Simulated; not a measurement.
Rows from a G0W0 calculation on Te2Pd (1T monolayer) (G0W0 on PBEsol, plane waves, PAW; 6×6×1 mesh, 519 empty bands, screening to 70 eV), in eV. Spin-orbit coupling is left out.

```tsv
row	k	band	start	Σx	Σc at the solution	Vxc
A	Γ	c1	-2.877	-16.688	-2.720	-19.790
B	(0.000, 0.167, 0.000)	c2	-3.058	-15.356	-2.946	-18.641
C	(0.000, 0.167, 0.000)	v1	-4.964	-14.199	0.723	-13.342
D	(0.000, 0.167, 0.000)	c1	-4.163	-15.718	-2.190	-18.249
E	Γ	v1	-4.635	-15.841	0.572	-15.207
F	(0.000, 0.167, 0.000)	v2	-5.075	-17.549	1.167	-16.326
```

Q: Give the quasiparticle energies and the shift of each level.

The quasiparticle equation reads E = start + Σx + Σc(E) − Vxc.

```tsv
row	E (eV)	shift (eV)
A	-2.496	+0.381
B	-2.719	+0.339
C	-5.098	−0.134
D	-3.822	+0.341
E	-4.697	−0.062
F	-5.130	−0.055
```

Limits: not at the basis limit; coarse mesh for a sheet; no spin polarisation; d states lean on the start; no spin-orbit coupling.

The run (G0W0, PBEsol, Te2Pd, 3 atoms, k-mesh 6×6×1, cutoff 420 eV, 519 empty bands, screening cutoff 70 eV, contour deformation) took 3.7 min on 4 threads of Arm Neoverse V1, shared host.

[Paths, hosts, dates, memory and timing lines, banners, echoed tables and standing remarks are left out of the program output.]

[Logs are printed without paths, hosts, clocks, repeated set-up lines and the standing remarks that a program may print on its own settings, such as how far it seeks lower states.]

[Runs of the session that timed out or met a known fault of the program may be left out.]

[Cells called generated may have been cut or substituted from an entry of the Crystallography Open Database or the Materials Project.]

[Hosts, paths, dates, database ids (printed as entryN), source tags and the programs' standing remarks are cut or masked in the printed files.]
